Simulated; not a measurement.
Entries from a set of simulations; values are calculated unless marked as measured.

### How much does Sn in Nb(100), 2x2 scatter?

The cell holds 72 atoms: 71 Nb and 1 Sn. Its edges and angles: a = 6.613 Å, b = 6.613 Å, c = 29.757 Å, α = 90.0°, β = 90.0°, γ = 90.0°. It derives from Nb. Regions: lead, 40 atoms (40 Nb); scattering region, 32 atoms (31 Nb and 1 Sn). The structure is stacked along c, and the current runs across the ab planes.

| Property | Result |
| --- | --- |
| method | plane-wave DFT, PBE, PAW files; relaxation with the lead's layers held; PAW set soft_1 (and 2 further levels or steps) |
| program | unnamed code |
| settings of one run | cutoff 420 eV, 4×4×1 k-mesh, Fermi-Dirac occupations, smearing width 0.1 eV, face Nb(100), defect Sn, site substitutional, lateral cell 2x2, PAW set soft 1 |
| cost | 3 runs, 44 min in all on 4 threads of Arm Neoverse V1, shared host (the runs of this entry) |
| notes | This run has no spin polarisation although its electron count is odd. The program’s warnings: slots ram shed and symmetry narrowed by constraints. |
| share of channels that pass, rigid | 0.675 |
| area resistance, rigid | 0.253 fΩ m² |
| resistivity per at.% from the area resistance, times 3/4, rigid | 4.60 µΩ cm |
| share of channels that pass, relaxed | 0.631 |
| area resistance, relaxed | 0.307 fΩ m² |
| resistivity per at.% from the area resistance, times 3/4, relaxed | 5.58 µΩ cm |

The plane of defects adds 0.31 fΩ m². Scaled to one atomic per cent that is 7.4 µΩ cm as it stands and 5.6 with the factor 3/4 for isotropic scattering on a spherical Fermi surface; with the reflection in place of the resistance taken as linear in the density it would be 3.5. These are rough estimates of the dilute value, not bounds. One Sn in each 2x2 cell reflects 37 % of the lead's channels.

[Hosts, paths, dates, database ids (printed as entryN), source tags and the programs' standing remarks are cut or masked in the printed files.]
